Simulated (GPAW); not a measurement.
Computed results, one entry a study.

### Y2NOS MXene monolayer in an electric field

The cell holds 5 atoms: 1 S, 2 Y, 1 N and 1 O. Its edges and angles: a = 3.490 Å, b = 3.490 Å, c = 23.604 Å, α = 90.0°, β = 90.0°, γ = 120.0°. Vacuum lies along c.

```xyz
5
Lattice="3.4904 0.0000 0.0000 -1.7452 3.0228 0.0000 0.0000 0.0000 23.6040" Properties=species:S:1:pos:R:3
S     0.0000    2.0152    9.0000
Y     1.7452    1.0076   10.9842
N     0.0000    0.0000   12.1301
Y     0.0000    2.0152   13.8666
O     1.7452    1.0076   14.6040
```

```
method                                         : GPAW, PAW setups; slab in vacuum (and 2 further levels or steps)
program                                        : GPAW 26.7.0
settings of one run                            : mode pw, cutoff 500 eV, PBE, k mesh (9, 9), fermi-dirac smearing, smearing width 0.05 eV, nbands 160, dipole on, probe 6.8 Å, vac 9 Å
cost                                           : 10 runs, 38 min in all on 1 thread of Arm Neoverse V1, shared host (the runs of this entry)
notes                                          : The relaxation of atoms and cell ran in a fully periodic cell without the dipole layer, so the atoms of this polar layer felt a small spurious field. The cell holds an odd number of electrons, so without spin polarisation it must come out metallic and without a moment, whatever its true state. The layer’s cell and atoms come from the relaxation; spin-orbit coupling and temperature are left out.
work function, upper and lower face            : 6.037 and 7.235 eV
dipole along the normal                        : 0.0696 e Å
induced dipole per field                       : 0.395 e Å per V/Å
out-of-plane polarisability per area, α/(ε0 A) : 6.78 Å
```

The field induces 0.395 e Å per V/Å, a polarisable thickness α/(ε0 A) of 6.78 Å beside 5.60 Å between the outermost nuclei. A perfect conductor would give the distance between its two image planes; a dielectric of thickness t gives t(1 - 1/ε). The two faces differ by 1.2 eV, the step that the slab's dipole makes (e p/(ε0 A) gives 1.2 eV), so the dipole layer is needed.

[Logs are printed without paths, hosts, clocks, repeated set-up lines and the standing remarks that a program may print on its own settings, such as how far it seeks lower states.]

[Hosts, paths, dates, database ids (printed as entryN), source tags and the programs' standing remarks are cut or masked in the printed files.]
